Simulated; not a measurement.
## How fast states decay through Li3BrCl2

A new crystal, Li3BrCl2: structure, gap and complex bands. It is built by putting Li for Rb, Cl for I in the Rb3I2Br structure of space group Immm, with the volume rescaled by atomic radii. The parent structure comes from the Materials Project.

Main program and level: unnamed code; r2SCAN DFT, plane waves, PAW files, in the first sound run; inputs show where later runs differ.

Most raw output is cut from this account.

The structure was built from a prototype and need not be the compound's stable phase.

## (1) Set-up

Symmetry: Immm, No. 71, orthorhombic system. The conventional cell has a = 3.984 Å, b = 5.670 Å, c = 12.002 Å, α = 90.00°, β = 90.00°, γ = 90.00°. Li has 2 Br at 2.72 Å and 4 Cl at 2.84 to 2.90 Å nearest. Nearest to Li lie 2 Br at 2.84 Å and 4 Cl at 2.84 Å. Nearest to Cl lie 6 Li at 2.84 to 2.90 Å. Nearest to Br lie 6 Li at 2.72 to 2.84 Å. It derives from Rb3I2Br. Li for Rb, Cl for I in the Rb3I2Br structure of space group Immm. Farther neighbours and most contacts between anions are not listed.

## (2) Relaxing the new crystal

The substituted atoms don't fit the parent's cell, so cell and atoms relax together. A small smearing keeps the run stable in case the gap closes on the way.

File input.yaml:

```yaml
crystal:
  lattice:
    - [-1.9919871797, 2.8350087576, 6.0008022453]
    - [1.9919871797, -2.8350087576, 6.0008022453]
    - [1.9919871797, 2.8350087576, -6.0008022453]
  atoms:
    - { symbol: Li, position: [0.34521018, 0.34521018, 0.0] }
    - { symbol: Li, position: [0.0, 0.0, 0.0] }
    - { symbol: Li, position: [0.65478982, 0.65478982, 0.0] }
    - { symbol: Cl, position: [0.16915488, 0.66915488, 0.5] }
    - { symbol: Cl, position: [0.83084512, 0.33084512, 0.5] }
    - { symbol: Br, position: [0.5, 0.0, 0.5] }
kpoints:
  mp_grid: { grid: [6, 6, 6] }
scf:
  occupations: { method: gaussian, width: 0.03 }
hamiltonian:
  xc: r2scan
output:
  forces: true
  stress: true
relax:
  f_tol: 0.02
  max_steps: 60
  cell: {}
```

Run with:

```bash
dft run input.yaml --threads 2 --pin off --max-ram 4096MiB --backend cpu --events-out ev --progress --plain --runs-dir out
```

The job ended after 46 s (2 threads of Arm Neoverse V2, shared host; peak memory 0.77 GiB).

Step by step:

| step | energy less that of the first step (eV) | largest force component (eV/Å) | pressure (GPa) | volume (Å³) |
| --- | --- | --- | --- | --- |
| 1 | 0.0000 | 0.3680 | -4.20 | 135.55 |
| 2 | -0.4695 | 0.1988 | -2.15 | 117.39 |
| 3 | -0.4926 | 0.3152 | 2.68 | 101.08 |
| 4 | -0.5625 | 0.0299 | -0.13 | 108.64 |
| 5 | -0.5653 | 0.0057 | 0.03 | 108.07 |
| 6 | -0.5654 | 0.0011 | 0.01 | 108.15 |
| 7* | -0.5634 | 0.0011 | 0.00 | 108.15 |

Relaxation steps marked * repeat the geometry before them on a plane-wave basis chosen anew for their cell, so energy and pressure can jump there.

The run keeps the 8 symmetry operations that it works with, so distortions that break them were not tested.

| conventional cell, symmetrised | before | after | change |
| --- | --- | --- | --- |
| a (Å) | 3.984 | 3.704 | -7.0 % |
| b (Å) | 5.670 | 5.250 | -7.4 % |
| c (Å) | 12.002 | 11.125 | -7.3 % |
| volume (Å³/atom) | 22.59 | 18.03 | -20.2 % |

The atoms that moved most (Å, as changes of fractional coordinates times the final cell):

| atom | dx | dy | dz | length |
| --- | --- | --- | --- | --- |
| Li1 | 0.000 | 0.000 | -0.253 | 0.253 |
| Li3 | 0.000 | 0.000 | 0.253 | 0.253 |
| Cl4 | 0.000 | 0.000 | -0.016 | 0.016 |
| Cl5 | 0.000 | 0.000 | 0.016 | 0.016 |

Final coordinates:

```xyz
6
Lattice="-1.8518 2.6250 5.5623 1.8518 -2.6250 5.5623 1.8518 2.6250 -5.5623" Properties=species:S:1:pos:R:3 pbc="T T T"
Li    0.0000    0.0000    3.5870
Li    0.0000    0.0000    0.0000
Li    0.0000    0.0000    7.5376
Cl    1.8518    0.0000    1.8659
Cl    0.0000    2.6250    3.6964
Br    0.0000    2.6250    0.0000
```

This step gave:

| Item | Value |
| --- | --- |
| free energy | -5586.9932 eV |
| Fermi energy | 5.119 eV |
| pressure | 0.001682 GPa |

The largest force component on a free atom ends at 0.0011 eV/Å.

## (3) Band edges

The energy window and the wavevectors of the next steps follow from the band edges, so these are searched first, off the mesh as well.

File input.yaml:

```yaml
crystal:
  lattice:
    - [-1.8518083715, 2.6250345311, 5.5623079232]
    - [1.8518083715, -2.6250345311, 5.5623079232]
    - [1.8518083715, 2.6250345311, -5.5623079232]
  atoms:
    - { symbol: Li, position: [0.3224397197, 0.3224397197, 0.0] }
    - { symbol: Li, position: [0.0, 0.0, 0.0] }
    - { symbol: Li, position: [0.6775602803, 0.6775602803, 0.0] }
    - { symbol: Cl, position: [0.1677313887, 0.6677313887, 0.5] }
    - { symbol: Cl, position: [0.8322686113, 0.3322686113, 0.5] }
    - { symbol: Br, position: [0.5, 0.0, 0.5] }
kpoints:
  mp_grid: { grid: [8, 8, 8] }
  band_path: { path: [VBM, CBM], npoints: 30 }
scf:
  occupations: { method: fixed }
hamiltonian:
  xc: r2scan
output:
  eigenvalues: true
  write_potential: true
  write_density: true
  volumetric_format: npy
  elf: true
```

Wall time 22 s (2 threads); peak memory 0.85 GiB; 43 s of CPU time.

Numbers from this step:

* free energy: -5586.9933 eV
* Fermi energy: 1.972 eV
* gap on the k-mesh: 6.295 eV
* gap on path: 6.295 eV, by band count; negative where bands overlap
* direct gap on path: 6.405 eV
* edge places on path: 0, 2.152 1/A along the path

The electronic bands at the labelled points (eV, zero at the Fermi level (highest filled level under fixed occupations); v1 is the highest filled band, c1 the lowest empty one):

| point | v4 | v3 | v2 | v1 | c1 | c2 | c3 |
| --- | --- | --- | --- | --- | --- | --- | --- |
| VBM | -1.37 | -0.98 | -0.90 | 0.00 | 7.57 | 7.77 | 7.81 |
| halfway | -1.57 | -1.01 | -0.95 | -0.73 | 7.40 | 7.51 | 8.81 |
| CBM | -1.13 | -0.45 | -0.43 | -0.11 | 6.29 | 7.92 | 8.02 |

Valence density in the ab plane of the cell as run, not the conventional one, at fractional z = 0.500, with atoms of Cl and Br within 0.2 Å of it. It is the smooth field of the valence electrons, not physical close to the nuclei.

Ten even steps from '_' (0.0 e/Å³) to '@' (1.7 e/Å³), each cell a mean:
```
____________::++++::==**--__________
__..__________::++******--..________
::----..________::==++==::..______..
==##%%**::________....::..________..
++@@%%%%##::______________________..
==@@++::%%**..______________________
..**%%++%%%%::______________________
__::**%%@@##--______________________
____::==++==::________..::--::..____
______........________..==####++::__
______________________..++@@%%%%**::
..____________________..==@@==::@@++
::______________________::**%%++%%%%
--__________....__________::**@@@@##
::________..::----::________::==++==
..________..==****++::..______......
__________..++**==++++::____________
__________..==**::..++++..__________
```
Columns run along a (6.4 Å), rows up along b (6.4 Å). Atoms in or near the plane, at fractional coordinates: Cl at (0.17, 0.67), Cl at (0.83, 0.33), Br at (0.50, 0.00).

Electrostatic potential energy in the ab plane of the cell as run, not the conventional one, at fractional z = 0.500, with atoms of Cl and Br within 0.2 Å of it. With pseudopotentials it is smooth inside the atoms' cores, unlike the true potential.

Values in eV, 10 rows by 16 columns, each cell a mean:
```
  7   7   7   7   7   5  -9 -39 -51 -52 -23   3   7   7   7   7
  2  -5  -3   4   7   7   7   2  -7 -12  -4   4   7   8   8   6
 -7 -35 -43 -30  -6   6   7   7   7   7   7   7   7   7   7   6
  2 -21 -45 -49 -32  -3   6   7   7   7   8   8   7   7   7   7
  7   5  -6 -17 -15  -1   6   7   7   7   6   4   3   5   7   8
  7   8   7   6   6   7   7   7   7   7   3 -14 -30 -26  -8   5
  5   7   7   7   8   8   8   7   7   7   5 -12 -41 -52 -43 -14
  2   7   8   7   7   6   5   5   7   7   7   5  -7 -26 -33 -18
  6   7   8   7   6  -2 -21 -27 -15   1   7   7   7   5   2   3
  7   7   7   7   6  -4 -42 -54 -53 -37  -4   6   7   7   7   7
```
Columns run along a (6.4 Å; values clipped at the 3rd and 97th percentile), rows up along b (6.4 Å). Atoms in or near the plane, at fractional coordinates: Cl at (0.17, 0.67), Cl at (0.83, 0.33), Br at (0.50, 0.00).

ELF in the ab plane of the cell as run, not the conventional one, at fractional z = 0.500, with atoms of Cl and Br within 0.2 Å of it. It is the smooth field of the valence electrons, not physical close to the nuclei.

Values, 10 rows by 16 columns, each cell a mean:
```
0.35 0.34 0.24 0.10 0.20 0.60 0.81 0.59 0.28 0.44 0.84 0.80 0.41 0.06 0.08 0.25
0.82 0.83 0.80 0.65 0.33 0.15 0.40 0.71 0.82 0.84 0.85 0.78 0.45 0.07 0.20 0.66
0.86 0.81 0.64 0.76 0.81 0.54 0.17 0.14 0.32 0.44 0.46 0.41 0.21 0.05 0.17 0.68
0.78 0.84 0.58 0.53 0.81 0.83 0.56 0.12 0.03 0.07 0.12 0.13 0.11 0.06 0.06 0.38
0.27 0.64 0.82 0.84 0.85 0.84 0.66 0.20 0.06 0.34 0.64 0.72 0.71 0.60 0.36 0.11
0.23 0.10 0.30 0.48 0.55 0.53 0.38 0.11 0.06 0.44 0.80 0.86 0.81 0.81 0.83 0.64
0.72 0.25 0.03 0.05 0.08 0.10 0.09 0.06 0.04 0.23 0.67 0.85 0.70 0.39 0.67 0.86
0.81 0.46 0.06 0.15 0.49 0.64 0.66 0.60 0.42 0.17 0.20 0.58 0.81 0.79 0.79 0.86
0.69 0.38 0.06 0.21 0.69 0.85 0.83 0.76 0.80 0.72 0.39 0.14 0.32 0.60 0.74 0.76
0.15 0.08 0.03 0.14 0.60 0.85 0.67 0.13 0.19 0.63 0.82 0.55 0.14 0.07 0.14 0.17
```
Columns run along a (6.4 Å), rows up along b (6.4 Å). Atoms in or near the plane, at fractional coordinates: Cl at (0.17, 0.67), Cl at (0.83, 0.33), Br at (0.50, 0.00).

The searched edges give 6.29 eV, as on the mesh.

## (4) Complex bands

This step: r2SCAN DFT, plane waves, PAW files; complex bands by layer matching along the plane's normal.

The same crystal is laid in a cell whose first two vectors span the (001) plane (indices of the standard conventional cell, whose axes can be ordered otherwise than in the bulk input). At fixed energy and wavevector in the plane the solver finds all kz, real and complex. A few wavevectors are listed, (0, 0) and (0.5, 0) in units of the plane's reciprocal vectors; the slowest state needn't be among them.

File input.yaml:

```yaml
crystal:
  lattice:
    - [3.703616743, 0.0, 0.0]
    - [0.0, 5.250069062, 0.0]
    - [1.851808372, 2.625034531, 5.562307923]
  atoms:
    - { symbol: Li, position: [0.6775602803, 0.6775602803, 0.6448794394] }
    - { symbol: Li, position: [0.0, 0.0, 0.0] }
    - { symbol: Li, position: [0.3224397197, 0.3224397197, 0.3551205606] }
    - { symbol: Cl, position: [0.3322686113, 0.8322686113, 0.3354627774] }
    - { symbol: Cl, position: [0.6677313887, 0.1677313887, 0.6645372226] }
    - { symbol: Br, position: [0.0, 0.5, 0.0] }
kpoints:
  mp_grid: { grid: [6, 6, 6] }
scf:
  occupations: { method: fixed }
hamiltonian:
  xc: r2scan
output:
  eigenvalues: true
  transmission:
    leads: [[0, 0]]
    kpoints: [[0.0, 0.0], [0.5, 0.0]]
    e_range: [-1.0, 7.29]
    de: 0.21
```

It took 30 s on 2 threads; peak memory 0.85 GiB.

Numbers from this step:

* free energy: -5586.9932 eV
* level to which the leads are filled: 3.147 eV from the Fermi level
* decay constant at the filling level, zone centre: 0.4005 Å⁻¹
* decay constant at the filling level, slowest listed point: 0.4005 Å⁻¹

K parallel (0, 0); values up to 1.5 1/Å, a degenerate pair printed once or twice; energies at which all values exceed this have no row. Im kz of the slowest decaying states against energy, zero at the highest filled level on the SCF mesh:

| energy (eV) | decay 1 (Å⁻¹) | decay 2 (Å⁻¹) | decay 3 (Å⁻¹) | decay 4 (Å⁻¹) |
| --- | --- | --- | --- | --- |
| -1.00 | 0.0389 | 0.288 | 0.789 | 1.29 |
| -0.37 | 0.0867 | 0.192 | 0.376 | 0.460 |
| 0.05 | 0.225 | 0.227 | 0.410 | 0.492 |
| 0.26 | 0.264 | 0.423 | 0.434 | 0.605 |
| 0.68 | 0.316 | 0.442 | 0.599 | 0.769 |
| 1.31 | 0.364 | 0.460 | 0.746 | 0.872 |
| 1.94 | 0.390 | 0.467 | 0.774 | 0.880 |
| 2.57 | 0.402 | 0.466 | 0.783 | 0.876 |
| 3.20 | 0.401 | 0.457 | 0.780 | 0.863 |
| 3.62 | 0.393 | 0.448 | 0.773 | 0.851 |
| 4.25 | 0.371 | 0.429 | 0.756 | 0.828 |
| 4.88 | 0.333 | 0.402 | 0.731 | 0.761 |
| 5.51 | 0.267 | 0.367 | 0.700 | 0.719 |
| 5.93 | 0.192 | 0.338 | 0.676 | 0.693 |
| 6.56 | 0.281 | 0.633 | 0.654 | 0.720 |
| 7.19 | 0.193 | 0.583 | 0.631 | 0.956 |

K parallel (0.5, 0); values up to 1.5 1/Å, a degenerate pair printed once or twice; energies at which all values exceed this have no row. Table of Im kz of the slowest decaying states by energy, zero at the highest filled level on the SCF mesh:

| energy (eV) | decay 1 (Å⁻¹) | decay 2 (Å⁻¹) | decay 3 (Å⁻¹) | decay 4 (Å⁻¹) |
| --- | --- | --- | --- | --- |
| -1.00 | 0.144 | 0.527 | 0.860 | - |
| -0.37 | 0.215 | 0.659 | 0.936 | - |
| 0.05 | 0.306 | 0.702 | 0.956 | - |
| 0.26 | 0.333 | 0.716 | 0.962 | - |
| 0.68 | 0.373 | 0.737 | 0.965 | - |
| 1.31 | 0.409 | 0.751 | 0.956 | - |
| 1.94 | 0.428 | 0.750 | 0.935 | - |
| 2.57 | 0.436 | 0.739 | 0.904 | - |
| 3.20 | 0.436 | 0.720 | 0.863 | - |
| 3.62 | 0.431 | 0.702 | 0.832 | - |
| 4.25 | 0.418 | 0.668 | 0.777 | - |
| 4.88 | 0.398 | 0.626 | 0.711 | - |
| 5.51 | 0.370 | 0.574 | 0.633 | - |
| 5.93 | 0.347 | 0.533 | 0.571 | - |
| 6.56 | 0.302 | 0.455 | 0.457 | 1.45 |
| 7.19 | 0.241 | 0.277 | 0.353 | 1.39 |

At the listed wavevectors the last open channel is at -0.58 eV and the next at +6.35 eV on the grid, wider than the gap, since narrow bands can fall between grid energies. At +3.20 eV, the grid energy nearest the filling level (the middle of the gap on the SCF mesh), the slowest state at the listed wavevectors decays with κ = 0.401 Å⁻¹, its amplitude falling by e over 2.5 Å. Through 1 nm of this crystal that state's transmission falls by exp(−2 × 0.401 Å⁻¹ × 10 Å) = 3.3e-4.

## (5) Decay over the two-dimensional zone

The listed points could miss the slowest state, so one energy near mid-gap is solved on a mesh of 12×8.

Edit input.yaml of step 4 so:

```diff
@@ -20,6 +20,2 @@
   eigenvalues: true
-  transmission:
-    leads: [[0, 0]]
-    kpoints: [[0.0, 0.0], [0.5, 0.0]]
-    e_range: [-1.0, 7.29]
-    de: 0.21
+  transmission: { leads: [[0, 0]], kmesh: [12, 8], e_range: [3.15, 3.16], de: 0.05 }
```

The job ended after 46 s (2 threads; peak memory 0.81 GiB).

This step gave:

```yaml
least_decay_constant_on_the_mesh: 0.3892 Å⁻¹
```

Slowest decay constant (1/Å; 0 where a channel is open) over k1 and k2. At 3.1500 eV from the Fermi level.

Ten even steps from '0' (0.389) to '9' (0.501):
```
002478887420
211357775311
332223332223
433221112233
332223332223
211357775311
002478887420
013689998631
```
Columns: k1 (b1) from -0.5 to 0.417; rows upwards: k2 (b2) from -0.5 to 0.375.

The least value on the mesh is 0.389 Å⁻¹ at +3.15 eV. At that energy the listed points give about 0.401 Å⁻¹ by interpolation, so the mesh holds no clearly slower state.

## (6) Band edges at another level, cutoff 1170 eV

This step: r2SCAN DFT, plane waves, JTH PAW files.

The edges again with JTH files, at the same atoms. Against that run the cutoff is 1170 eV against 500.

File input.yaml:

```yaml
crystal:
  lattice:
    - [-1.8518083715, 2.6250345311, 5.5623079232]
    - [1.8518083715, -2.6250345311, 5.5623079232]
    - [1.8518083715, 2.6250345311, -5.5623079232]
  atoms:
    - { symbol: Li, position: [0.3224397197, 0.3224397197, 0.0] }
    - { symbol: Li, position: [0.0, 0.0, 0.0] }
    - { symbol: Li, position: [0.6775602803, 0.6775602803, 0.0] }
    - { symbol: Cl, position: [0.1677313887, 0.6677313887, 0.5] }
    - { symbol: Cl, position: [0.8322686113, 0.3322686113, 0.5] }
    - { symbol: Br, position: [0.5, 0.0, 0.5] }
kpoints:
  mp_grid: { grid: [8, 8, 8] }
  band_path: { path: [VBM, CBM], npoints: 30 }
scf:
  occupations: { method: fixed }
hamiltonian:
  xc: r2scan
  pseudopotentials: { kind: paw, source: jth }
output:
  eigenvalues: true
```

Elapsed: 79 s, on 2 threads; peak memory 2.2 GiB; 2.6 min of CPU time.

This step gave:

```yaml
free_energy: -5584.1002 eV
fermi_energy: 2.004 eV
gap_on_the_k_mesh: 6.284 eV
gap_on_path: 6.284 eV, by band count; negative where bands overlap
direct_gap_on_path: 6.394 eV
```

The electronic bands at the labelled points (eV, zero at the Fermi level (highest filled level under fixed occupations); v1 is the highest filled band, c1 the lowest empty one):

| point | v4 | v3 | v2 | v1 | c1 | c2 | c3 |
| --- | --- | --- | --- | --- | --- | --- | --- |
| VBM | -1.37 | -0.98 | -0.90 | 0.00 | 7.56 | 7.77 | 7.80 |
| halfway | -1.58 | -1.01 | -0.95 | -0.73 | 7.39 | 7.51 | 8.81 |
| CBM | -1.14 | -0.45 | -0.43 | -0.11 | 6.28 | 7.92 | 8.02 |

The searched edges give 6.28 eV, as on the mesh.

## (7) Complex bands at another level, cutoff 1170 eV

This step: r2SCAN DFT, plane waves, JTH PAW files; complex bands by layer matching along the plane's normal.

The complex bands at that level, over its own gap, at (0, 0) and (0.5, 0).

File input.yaml:

```yaml
crystal:
  lattice:
    - [3.703616743, 0.0, 0.0]
    - [0.0, 5.250069062, 0.0]
    - [1.851808372, 2.625034531, 5.562307923]
  atoms:
    - { symbol: Li, position: [0.6775602803, 0.6775602803, 0.6448794394] }
    - { symbol: Li, position: [0.0, 0.0, 0.0] }
    - { symbol: Li, position: [0.3224397197, 0.3224397197, 0.3551205606] }
    - { symbol: Cl, position: [0.3322686113, 0.8322686113, 0.3354627774] }
    - { symbol: Cl, position: [0.6677313887, 0.1677313887, 0.6645372226] }
    - { symbol: Br, position: [0.0, 0.5, 0.0] }
kpoints:
  mp_grid: { grid: [6, 6, 6] }
scf:
  occupations: { method: fixed }
hamiltonian:
  xc: r2scan
  pseudopotentials: { kind: paw, source: jth }
output:
  eigenvalues: true
  transmission:
    leads: [[0, 0]]
    kpoints: [[0.0, 0.0], [0.5, 0.0]]
    e_range: [-1.0, 7.28]
    de: 0.21
```

It took 3.3 min on 2 threads; peak memory 2.8 GiB.

Numbers from this step:

```
free energy                                               : -5584.1001 eV
Fermi energy                                              : 2.005 eV
gap on the k-mesh                                         : 6.283 eV
level to which the leads are filled                       : 3.142 eV from the Fermi level
decay constant at the filling level, zone centre          : 0.4002 Å⁻¹
decay constant at the filling level, slowest listed point : 0.4002 Å⁻¹
```

K parallel (0, 0); values up to 1.5 1/Å, a degenerate pair printed once or twice; energies at which all values exceed this have no row. The Im kz of the slowest decaying states by energy, zero at the highest filled level on the SCF mesh:

| energy (eV) | decay 1 (Å⁻¹) | decay 2 (Å⁻¹) | decay 3 (Å⁻¹) | decay 4 (Å⁻¹) |
| --- | --- | --- | --- | --- |
| -1.00 | 0.0382 | 0.289 | 0.788 | 1.29 |
| -0.37 | 0.0879 | 0.194 | 0.376 | 0.458 |
| 0.05 | 0.225 | 0.227 | 0.410 | 0.494 |
| 0.26 | 0.264 | 0.423 | 0.434 | 0.607 |
| 0.68 | 0.316 | 0.442 | 0.599 | 0.768 |
| 1.31 | 0.364 | 0.460 | 0.746 | 0.873 |
| 1.94 | 0.390 | 0.467 | 0.773 | 0.88 |
| 2.57 | 0.402 | 0.466 | 0.782 | 0.876 |
| 3.20 | 0.400 | 0.457 | 0.779 | 0.864 |
| 3.62 | 0.393 | 0.448 | 0.772 | 0.851 |
| 4.25 | 0.370 | 0.429 | 0.755 | 0.824 |
| 4.88 | 0.332 | 0.402 | 0.730 | 0.759 |
| 5.51 | 0.266 | 0.367 | 0.699 | 0.718 |
| 5.93 | 0.190 | 0.338 | 0.675 | 0.692 |
| 6.56 | 0.281 | 0.632 | 0.654 | 0.720 |
| 7.19 | 0.192 | 0.582 | 0.631 | 0.952 |

(Continued in part 2 of 2.)

[Logs are printed without paths, hosts, clocks, repeated set-up lines and the standing remarks that a program may print on its own settings, such as how far it seeks lower states.]

[Hosts, paths, dates, database ids (printed as entryN), source tags and the programs' standing remarks are cut or masked in the printed files.]

[New means built here by substitution; the compound itself may be known and measured.]
